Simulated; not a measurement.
# Simulated STM of Pt(311)

What would an STM show on Pt(311) at several biases?

Program: an electronic-structure code. Level of theory: plane-wave DFT, PBEsol, built-in PAW, in the first sound run; inputs show where later runs differ. Results are calculated unless marked as measured.

Most raw output is cut from this account.

**1. The structure**

The cell holds 8 atoms: 8 Pt. Its edges and angles: a = 2.772 Å, b = 4.801 Å, c = 25.273 Å, α = 90.0°, β = 90.0°, γ = 106.8°. Vacuum lies along c.

As a file:

```cif
data_structure
_symmetry_space_group_name_H-M 'P 1'
_symmetry_Int_Tables_number 1
_cell_length_a 2.7719
_cell_length_b 4.8010
_cell_length_c 25.2735
_cell_angle_alpha 90.000
_cell_angle_beta 90.000
_cell_angle_gamma 106.779
_cell_volume 322.01
loop_
_atom_site_label
_atom_site_type_symbol
_atom_site_fract_x
_atom_site_fract_y
_atom_site_fract_z
_atom_site_occupancy
Pt1 Pt 0.81818 0.63636 0.33632 1
Pt2 Pt 0.09091 0.18182 0.38309 1
Pt3 Pt 0.36364 0.72727 0.42985 1
Pt4 Pt 0.63636 0.27273 0.47662 1
Pt5 Pt 0.90909 0.81818 0.52338 1
Pt6 Pt 0.18182 0.36364 0.57015 1
Pt7 Pt 0.45455 0.90909 0.61691 1
Pt8 Pt 0.72727 0.45455 0.66368 1
```

**2. Relaxation**

The structure is relaxed first, because levels and dipoles at a surface follow the positions of the outer atoms.

Contents of input.yaml:

```yaml
crystal:
  lattice:
    - [2.77185858, 0.0, 0.0]
    - [-1.38592929, 4.59660744, 0.0]
    - [0.0, 0.0, 25.2734712952]
  atoms:
    - { symbol: Pt, position: [0.81818182, 0.63636364, 0.336321034] }
    - { symbol: Pt, position: [0.09090909, 0.18181818, 0.3830864529] }
    - { symbol: Pt, position: [0.36363636, 0.72727273, 0.4298518717] }
    - { symbol: Pt, position: [0.63636364, 0.27272727, 0.4766172906] }
    - { symbol: Pt, position: [0.90909091, 0.81818182, 0.5233827094] }
    - { symbol: Pt, position: [0.18181818, 0.36363636, 0.5701481283] }
    - { symbol: Pt, position: [0.45454545, 0.90909091, 0.6169135471] }
    - { symbol: Pt, position: [0.72727273, 0.45454545, 0.663678966] }
kpoints:
  mp_grid: { grid: [10, 6, 1] }
hamiltonian:
  xc: pbesol
scf:
  occupations: { method: fermi_dirac, width: 0.1 }
  convergence: { dr2_threshold: 1.0e-08 }
efield:
  axis: 3
  dipole_correction: true
  ramp_position: 0.97
  ramp_width: 0.06
relax:
  f_tol: 0.015
  max_steps: 90
  constraints: [{ sites: [0, 1] }]
output:
  write_potential: true
  write_density: true
  volumetric_format: npy
```

Launch:

```sh
$ dft run input.yaml --threads 4 --pin off --max-ram 12288MiB --backend cpu --events-out ev --progress --plain --runs-dir out
```

Wall time 2.9 min (4 threads of Arm Neoverse V1, shared host); peak memory 1.2 GiB.

Step by step:

```
step  energy less that of the first step (eV)  largest force component (eV/Å)
   1                                   0.0000                          1.0164
   2                                  -0.0875                          0.9653
   3                                  -0.1305                          0.0965
   4                                  -0.1335                          0.0951
   5                                  -0.1345                          0.0220
   6                                  -0.1346                          0.0027
```

The atoms that moved most (Å):

| atom | dx | dy | dz | length |
| --- | --- | --- | --- | --- |
| Pt8 | -0.004 | 0.181 | -0.188 | 0.261 |
| Pt7 | -0.005 | 0.176 | 0.090 | 0.197 |
| Pt6 | -0.004 | 0.059 | -0.060 | 0.084 |
| Pt5 | -0.003 | 0.053 | -0.019 | 0.057 |
| Pt3 | -0.001 | 0.034 | -0.039 | 0.052 |
| Pt4 | -0.002 | 0.049 | -0.009 | 0.050 |

This step gave:

```yaml
energy_at_zero_smearing: -99066.9085 eV
work_function_upper_face: 5.630 eV
work_function_lower_face: 5.543 eV
dipole_along_the_normal: -0.006142 e·Å
step_between_the_vacuum_levels: 0.08723 eV
```

The relaxation took 6 steps and lowered the energy by 0.13 eV; the largest force on the free atoms ends at 0.0027 eV/Å.

The work function of the upper face is 5.63 eV.

**3. Images and spectra**

This step: plane-wave DFT, PBEsol, built-in PAW; Tersoff-Hamann images.

In the Tersoff-Hamann model the current follows the density of the states between the Fermi level and the bias, at the tip's place. That density is a faint tail, so the mesh is dense, empty bands are added and converged tightly, and narrow windows give the spectrum.

Contents of input.yaml:

```yaml
crystal:
  lattice:
    - [2.77185858, 0.0, 0.0]
    - [-1.38592929, 4.59660744, 0.0]
    - [0.0, 0.0, 25.2734712952]
  atoms:
    - { symbol: Pt, position: [0.81818182, 0.63636364, 0.336321034] }
    - { symbol: Pt, position: [0.09090909, 0.18181818, 0.3830864529] }
    - { symbol: Pt, position: [0.3668835083, 0.7347588382, 0.4283048761] }
    - { symbol: Pt, position: [0.6409515129, 0.2834184419, 0.4762483132] }
    - { symbol: Pt, position: [0.9137145289, 0.8297756505, 0.5226315715] }
    - { symbol: Pt, position: [0.1866543361, 0.3763765179, 0.5677770661] }
    - { symbol: Pt, position: [0.4719299222, 0.9472840173, 0.6204663218] }
    - { symbol: Pt, position: [0.7455001513, 0.4938738237, 0.6562455726] }
kpoints:
  mp_grid: { grid: [22, 14, 1] }
hamiltonian:
  xc: pbesol
scf:
  occupations: { method: fermi_dirac, width: 0.05 }
  convergence: { dr2_threshold: 1.0e-09 }
  n_extra_bands: 18
efield:
  axis: 3
  dipole_correction: true
  ramp_position: 0.97
  ramp_width: 0.06
output:
  band_densities:
    - { e_range: [-0.2, 0] }
    - { e_range: [-0.7, 0] }
    - { e_range: [-1.5, 0] }
    - { e_range: [0, 0.2] }
    - { e_range: [0, 0.7] }
    - { e_range: [0, 1.5] }
    - { e_range: [-2.0, -1.8] }
    - { e_range: [-1.8, -1.6] }
    - { e_range: [-1.6, -1.4] }
    - { e_range: [-1.4, -1.2] }
    - { e_range: [-1.2, -1.0] }
    - { e_range: [-1.0, -0.8] }
    - { e_range: [-0.8, -0.6] }
    - { e_range: [-0.6, -0.4] }
    - { e_range: [-0.4, -0.2] }
    - { e_range: [0.2, 0.4] }
    - { e_range: [0.4, 0.6] }
    - { e_range: [0.6, 0.8] }
    - { e_range: [0.8, 1.0] }
    - { e_range: [1.0, 1.2] }
    - { e_range: [1.2, 1.4] }
    - { e_range: [1.4, 1.6] }
    - { e_range: [1.6, 1.8] }
    - { e_range: [1.8, 2.0] }
  band_residual_tolerance: 0.0001
  dos: { projected: true, e_range: [-5, 4] }
  write_potential: true
  write_density: true
  volumetric_format: npy
```

Wall time 4 min (4 threads); peak memory 4.2 GiB; 16 min of CPU time.

This step gave:

* energy at zero smearing: -99066.9017 eV
* work function, upper face: 5.623 eV
* work function, lower face: 5.530 eV
* dipole along the normal: -0.006544 e·Å
* decay constant at -0.2 V: 1.296 Å⁻¹
* decay constant at -0.7 V: 1.325 Å⁻¹
* decay constant at -1.5 V: 1.362 Å⁻¹
* decay constant at +0.2 V: 1.237 Å⁻¹
* decay constant at +0.7 V: 1.240 Å⁻¹
* decay constant at +1.5 V: 1.210 Å⁻¹
* step between the vacuum levels: 0.09294 eV

Tip height over the top atom over a1 and a2. Constant current at the density 5.143e-05 e/Å^3, sample bias +0.2 V.

Values in Å, 12 rows by 16 columns, each cell a mean:
```
2.72 2.71 2.71 2.70 2.69 2.68 2.68 2.68 2.68 2.68 2.69 2.69 2.70 2.71 2.71 2.72
2.86 2.85 2.84 2.83 2.81 2.80 2.79 2.79 2.80 2.81 2.82 2.83 2.84 2.85 2.86 2.86
3.02 3.01 2.99 2.98 2.96 2.96 2.95 2.95 2.97 2.98 2.99 3.01 3.02 3.03 3.03 3.03
3.11 3.10 3.09 3.07 3.06 3.05 3.05 3.06 3.08 3.09 3.11 3.12 3.13 3.13 3.13 3.13
3.18 3.16 3.15 3.14 3.13 3.13 3.14 3.15 3.16 3.18 3.19 3.20 3.21 3.21 3.20 3.19
3.19 3.17 3.16 3.15 3.15 3.15 3.16 3.17 3.19 3.20 3.21 3.22 3.22 3.22 3.21 3.20
3.14 3.13 3.12 3.11 3.12 3.12 3.14 3.15 3.17 3.18 3.18 3.19 3.19 3.18 3.17 3.16
3.07 3.06 3.05 3.05 3.05 3.06 3.08 3.09 3.10 3.11 3.12 3.12 3.11 3.11 3.10 3.08
2.92 2.92 2.91 2.92 2.93 2.94 2.95 2.96 2.97 2.98 2.98 2.98 2.97 2.96 2.95 2.94
2.79 2.78 2.78 2.79 2.80 2.81 2.83 2.84 2.84 2.85 2.85 2.84 2.83 2.82 2.81 2.80
2.64 2.64 2.65 2.65 2.66 2.67 2.68 2.69 2.69 2.69 2.69 2.68 2.67 2.66 2.66 2.65
2.61 2.61 2.62 2.62 2.62 2.62 2.62 2.63 2.63 2.63 2.62 2.62 2.62 2.62 2.61 2.61
```
Columns: a1 from 0 to 0.95; rows upwards: a2 from 0 to 0.944.

Tip height over the top atom over a1 and a2. Constant current at the density 3.040e-06 e/Å^3, sample bias +0.7 V.

Ten even steps from '0' (4.34 Å) to '9' (4.62 Å):
```
00000000000000000000
22221111111111122222
33333333333333333333
55555554445555555555
76666666666666777777
88887777777888888888
99888888888999999999
99999999999999999999
99999999999999999999
99998899999999999999
88888888888888888888
77777777777777777777
55555555666666666665
44444444444444444444
22222222222222222222
11111111111111111111
00000000000000000000
00000000000000000000
```
Columns: a1 from 0 to 0.95; rows upwards: a2 from 0 to 0.944.

Tip height over the top atom over a1 and a2. Constant current at the density 6.000e-05 e/Å^3, sample bias -0.2 V.

Ten even steps from '_' (2.50 Å) to '@' (3.25 Å):
```
..........____________________..........
----::::::::::..........::::::::--------
==========--------------==========++++++
******++++++++++++++++++++**************
########**************##################
%%%%%%################%%%%%%%%%%%%%%%%%%
@@@@%%%%%%%%%%%%%%%%%%%%@@@@@@@@@@@@@@@@
@@@@@@%%%%%%%%%%%%@@@@@@@@@@@@@@@@@@@@@@
@@@@@@%%%%%%%%%%@@@@@@@@@@@@@@@@@@@@@@@@
@@%%%%%%%%%%%%%%%%@@@@@@@@@@@@@@@@@@@@@@
%%%%%%####%%%%%%%%%%%%%%@@@@@@@@@@%%%%%%
####################%%%%%%%%%%%%%%######
****++++**************##########********
==============++++++++++++++++++++++++==
--::::::--------------------------------
..................::::::::::::..........
________________________________________
________________________________________
```
Columns: a1 from 0 to 0.95; rows upwards: a2 from 0 to 0.944.

Tip height over the top atom over a1 and a2. Constant current at the density 2.737e-04 e/Å^3, sample bias -1.5 V.

Ten even steps from '_' (2.59 Å) to '@' (3.21 Å):
```
________________________________________
::::::..........................::::::::
--------------::::::::------------------
++++++++==================++++++++++++++
************++++++**************########
%%##########################%%%%%%%%%%%%
%%%%%%%%%%%%%%%%%%%%%%%%%%%%@@@@@@@@@@%%
@@@@%%%%%%%%%%%%%%%%@@@@@@@@@@@@@@@@@@@@
@@@@@@@@%%%%%%@@@@@@@@@@@@@@@@@@@@@@@@@@
@@@@@@%%%%%%%%@@@@@@@@@@@@@@@@@@@@@@@@@@
%%%%%%%%%%%%%%%%%%@@@@@@@@@@@@@@@@@@@@@@
%%############%%%%%%%%%%%%%%%%%%%%%%%%%%
************############################
++++++++++++++++********************++++
----------============++++============--
......::::::::::--------------::::::::::
__________........................______
________________________________________
```
Columns: a1 from 0 to 0.95; rows upwards: a2 from 0 to 0.944.

Density over a1 and a2. Constant height 4.5 Å over the top atom, sample bias +0.7 V.

Ten even steps from '0' (2.08 × 1e-6 e/Å³) to '9' (4.14 × 1e-6 e/Å³):
```
00000000000000000000
11111111111111111111
22222222222222222222
44444333333444444444
65555555555555666666
77777666677777777777
88888888888888999998
99988888899999999999
99998889999999999999
88888888889999999999
77777777778888888887
66666666666666666666
44444444455555555444
33333333333333333333
11111111111222111111
00000000000000000000
00000000000000000000
00000000000000000000
```
Columns: a1 from 0 to 0.95; rows upwards: a2 from 0 to 0.944.

Local density of states 4 A over the top atom against energy, zero at the Fermi level; values in e/(Å³ eV):

| energy (eV) | mean over the cell | over Pt (atom 8) |
| --- | --- | --- |
| -1.90 | 2.7e-6 | 3.3e-6 |
| -1.70 | 3.9e-6 | 4.8e-6 |
| -1.50 | 7.2e-6 | 9.0e-6 |
| -1.30 | 6.0e-6 | 7.4e-6 |
| -1.10 | 9.1e-6 | 1.4e-5 |
| -0.90 | 1.5e-5 | 2.4e-5 |
| -0.70 | 8.7e-6 | 1.4e-5 |
| -0.50 | 1.1e-5 | 1.6e-5 |
| -0.30 | 1.4e-5 | 2.1e-5 |
| -0.10 | 2.3e-5 | 3.5e-5 |
| 0.10 | 2.2e-5 | 3.1e-5 |
| 0.30 | 1.0e-5 | 1.6e-5 |
| 0.50 | 1.9e-5 | 2.6e-5 |
| 0.70 | 1.6e-5 | 2.2e-5 |
| 0.90 | 8.7e-6 | 1.3e-5 |
| 1.10 | 1.5e-5 | 2.1e-5 |
| 1.30 | 1.2e-5 | 1.6e-5 |
| 1.50 | 2.0e-5 | 2.8e-5 |
| 1.70 | 9.3e-5 | 1.2e-4 |
| 1.90 | 5.8e-5 | 7.5e-5 |

States from 0 to 0.7 eV. Table of planar mean of the window's density by height over the top atom:

```csv
height over the top atom (Å),planar mean of the window's density (e/Å³)
1.50,0.00422
1.75,0.00242
2.00,0.00136
2.25,7.5e-4
2.50,4.1e-4
2.75,2.3e-4
3.00,1.2e-4
3.25,6.7e-5
3.50,3.6e-5
3.75,2.0e-5
4.00,1.1e-5
4.25,5.7e-6
4.50,3.0e-6
4.75,1.6e-6
5.00,8.7e-7
5.25,4.6e-7
5.50,2.5e-7
5.75,1.3e-7
6.00,7.1e-8
6.25,3.8e-8
6.50,2.0e-8
6.75,1.1e-8
7.00,5.7e-9
```

Projected DOS per atom over height of the atomic layer and energy from the Fermi level. Layers: Pt Pt Pt Pt Pt Pt Pt Pt from below.

Ten even steps from '_' (0.13 states/eV) to '@' (2.45 states/eV), each cell a mean:
```
________________
________________
________________
________________
________________
________________
________________
________________
::::........::::
##**##********##
##++++**##++++**
@@**========**%%
@@**========**%%
%%++==++**==**##
##==--======++++
%%++========****
%%++======--**%%
####**++**++++**
**%%**%%%%******
++++******++****
--++++++++++****
..++======++====
```
Columns: height of the atomic layer (Å) from 8.5 to 16.6 (not evenly spaced); rows upwards: energy from the Fermi level (eV) from -4.97 to 3.92.

Band density in the cb plane at fractional x = 0.746, with atoms of Pt within 0.2 Å of it.

Ten steps, logarithmic in the rise over the least value, from '0' (0.00 Å⁻³) to '9' (0.18 Å⁻³), each cell a mean:
```
00001122222322232125666522566642100000000000
00011234431124454247998742355432110000000000
00013457764135554247999741223222221100000000
00124678997324444236887531011344443100000000
00135799998413332124665310014777764210000000
00134788987311112332332111037889975310000000
00124567864100124675311122148999875310000000
00012345541100246898521233137988754210000000
00001222212221368899732333214667542100000000
00000111123432268998632333222234321100000000
00000001235553246776421222344322110000000000
00000001235654124553211112566532100000000000
00000011234543111222333213577653100000000000
```
Columns run along c (16.0 Å, from fractional 0.22 to 0.85 of the cell), rows up along b (4.8 Å). Atoms in or near the plane, at fractional coordinates: Pt at (0.34, 0.64), Pt at (0.66, 0.49).

Band density in the cb plane at fractional x = 0.746, with atoms of Pt within 0.2 Å of it.

Values in Å⁻³, 7 rows by 16 columns, each cell a mean:
```
0.00 0.01 0.03 0.02 0.02 0.03 0.02 0.20 0.11 0.04 0.09 0.02 0.00 0.00 0.00 0.00
0.00 0.02 0.19 0.18 0.02 0.06 0.03 0.29 0.16 0.01 0.02 0.03 0.01 0.00 0.00 0.00
0.00 0.04 0.34 0.40 0.02 0.02 0.01 0.09 0.04 0.00 0.14 0.23 0.05 0.00 0.00 0.00
0.00 0.02 0.18 0.17 0.01 0.02 0.11 0.03 0.01 0.01 0.31 0.37 0.07 0.00 0.00 0.00
0.00 0.01 0.02 0.01 0.01 0.07 0.34 0.12 0.02 0.01 0.11 0.16 0.03 0.00 0.00 0.00
0.00 0.00 0.01 0.03 0.05 0.04 0.24 0.07 0.01 0.02 0.03 0.02 0.01 0.00 0.00 0.00
0.00 0.00 0.01 0.03 0.06 0.01 0.03 0.02 0.01 0.05 0.13 0.02 0.00 0.00 0.00 0.00
```
Columns run along c (16.0 Å, from fractional 0.22 to 0.85 of the cell), rows up along b (4.8 Å). Atoms in or near the plane, at fractional coordinates: Pt at (0.34, 0.64), Pt at (0.66, 0.49).

Band density in the cb plane at fractional x = 0.746, with atoms of Pt within 0.2 Å of it.

Ten steps, logarithmic in the rise over the least value, from '0' (0.0 Å⁻³) to '9' (1.1 Å⁻³), each cell a mean:
```
00001223222333332135677423577653210000000000
00012345442123453247888632465433210000000000
00013577875224554247888642233233321000000000
00124689997423443236887531113445542100000000
00124799998422332124665421136878753200000000
00124689998411222233332221148999864210000000
00013578776310134665311222148999974210000000
00012355443111247887521233137999964210000000
00001223222222258888632343214677753200000000
00000112234443257888632333222344432100000000
00000012345653236876421223344433321000000000
00000012345653224554221113467643210000000000
00000112234543222223444213578753210000000000
```
Columns run along c (16.0 Å, from fractional 0.22 to 0.85 of the cell), rows up along b (4.8 Å). Atoms in or near the plane, at fractional coordinates: Pt at (0.34, 0.64), Pt at (0.66, 0.49).

By hand: a state at energy E under a flat barrier decays with κ = 0.512 √(barrier in eV) Å⁻¹. For the window at +0.2 V the mean barrier is 5.62 − (+0.10) = 5.52 eV, so κ = 1.20 Å⁻¹ for states at the zone centre; the fit gives 1.24 Å⁻¹. It is larger, as for states with momentum along the surface, which decay faster.

Over the biases and setpoints the corrugation runs from 0.27 to 0.75 Å.

**4. Another functional: hamiltonian.xc = "r2scan"**

This step: plane-wave DFT, r2SCAN, built-in PAW; Tersoff-Hamann images, but for the change named below.

The geometry is kept and the functional is r2SCAN; other changes against the main runs: but for the change named below files and cutoff 420 → 500.

input.yaml, the sections that differ from step 3:

```yaml
hamiltonian:
  xc: r2scan
output:
  band_densities: [{ e_range: [-0.7, 0] }, { e_range: [0, 0.7] }]
  write_potential: true
  write_density: true
  volumetric_format: npy
# crystal, kpoints, scf, efield: as in step 3
```

Elapsed: 9.5 min, on 4 threads; peak memory 5.7 GiB.

This step gave:

* energy at zero smearing: -100290.9865 eV
* work function, upper face: 5.550 eV
* work function, lower face: 5.449 eV
* dipole along the normal: -0.007067 e·Å
* decay constant at -0.7 V: 1.337 Å⁻¹
* decay constant at +0.7 V: 1.243 Å⁻¹
* step between the vacuum levels: 0.1004 eV

Tip height over the top atom over a1 and a2. Constant current at the density 1.310e-04 e/Å^3, sample bias -0.7 V.

Ten even steps from '_' (2.58 Å) to '@' (3.22 Å):
```
....________________________________________....
::::::::::........................::::::::::::::
======------------::::::------------============
++++++++++++================++++++++++**********
####****************************################
%%%%%%######################%%%%%%%%%%%%%%%%%%%%
@@%%%%%%%%%%%%%%%%%%%%%%%%%%%%@@@@@@@@@@@@@@@@@@
@@@@@@%%%%%%%%%%%%%%%%@@@@@@@@@@@@@@@@@@@@@@@@@@
@@@@@@@@%%%%%%%%%%@@@@@@@@@@@@@@@@@@@@@@@@@@@@@@
@@@@%%%%%%%%%%%%%%@@@@@@@@@@@@@@@@@@@@@@@@@@@@@@
%%%%%%%%%%%%%%%%%%%%%%%%@@@@@@@@@@@@@@@@@@@@%%%%
####################%%%%%%%%%%%%%%%%%%%%%%%%%%##
********************######################******
++++++++++++++++++++++++++++++++++++++++++++++++
--------------------==================----------
............::::::::::::::::::::::::::::::......
________________________________________________
________________________________________________
```
Columns: a1 from 0 to 0.958; rows upwards: a2 from 0 to 0.944.

Tip height over the top atom over a1 and a2. Constant current at the density 1.308e-04 e/Å^3, sample bias +0.7 V.

Ten even steps from '0' (2.66 Å) to '9' (3.21 Å):
```
111000000000000000000111
222222211111111222222222
444433333333333334444444
655555554444555555566666
777666666666666777777777
888777777777788888888888
998888888888889999999999
999888888889999999999999
999888888899999999999999
888888888889999999999999
887777778888888888888888
766666667777777777777777
555555555566666666666655
433334444444444444444444
222222222223333333222222
000001111111111111111110
000000000000000000000000
000000000000000000000000
```
Columns: a1 from 0 to 0.958; rows upwards: a2 from 0 to 0.944.

The work function comes to 5.55 eV, -0.07 eV from the first level.

[end of part 1 of 2]

[Logs are printed without paths, hosts, clocks, repeated set-up lines and the standing remarks that a program may print on its own settings, such as how far it seeks lower states.]

[Hosts, paths, dates, database ids (printed as entryN), source tags and the programs' standing remarks are cut or masked in the printed files.]
